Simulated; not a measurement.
Computed results, one entry a study.

```xyz
5
Lattice="4.321 0.000 0.000 0.000 4.321 0.000 0.000 0.000 4.321" Properties=species:S:1:pos:R:3 pbc="T T T" subject="KCaF3 (model cell, started as cubic perovskite with Ca in the octahedra): the cell at rest" method="DFT LDA, scalar-relativistic, plane waves, PAW" program="unnamed code" settings_of_one_run="cutoff 420 eV, 8×8×8 k-mesh, fixed occupations" cost="4 runs, 9.4 s in all on 4 threads of Arm Neoverse V1, shared host (the runs of this entry)" notes="The structure was built from a prototype and need not be the compound’s stable phase. The starting cell was built on a prototype and not taken from a measurement, so the phase need not exist." space_group_after_relaxation_within_0p01_a="Pm-3m" lattice_constant_a="4.321 Å" lattice_constant_b="4.321 Å" lattice_constant_c="4.321 Å" volume_per_atom="16.1 Å³" gap_on_the_k_mesh="6.31 eV"
K     0.000    0.000    0.000
Ca    2.160    2.160    2.160
F     2.160    2.160    0.000
F     2.160    0.000    2.160
F     0.000    2.160    2.160
```

[Logs are printed without paths, hosts, clocks, repeated set-up lines and the standing remarks that a program may print on its own settings, such as how far it seeks lower states.]

[Hosts, paths, dates, database ids (printed as entryN), source tags and the programs' standing remarks are cut or masked in the printed files.]
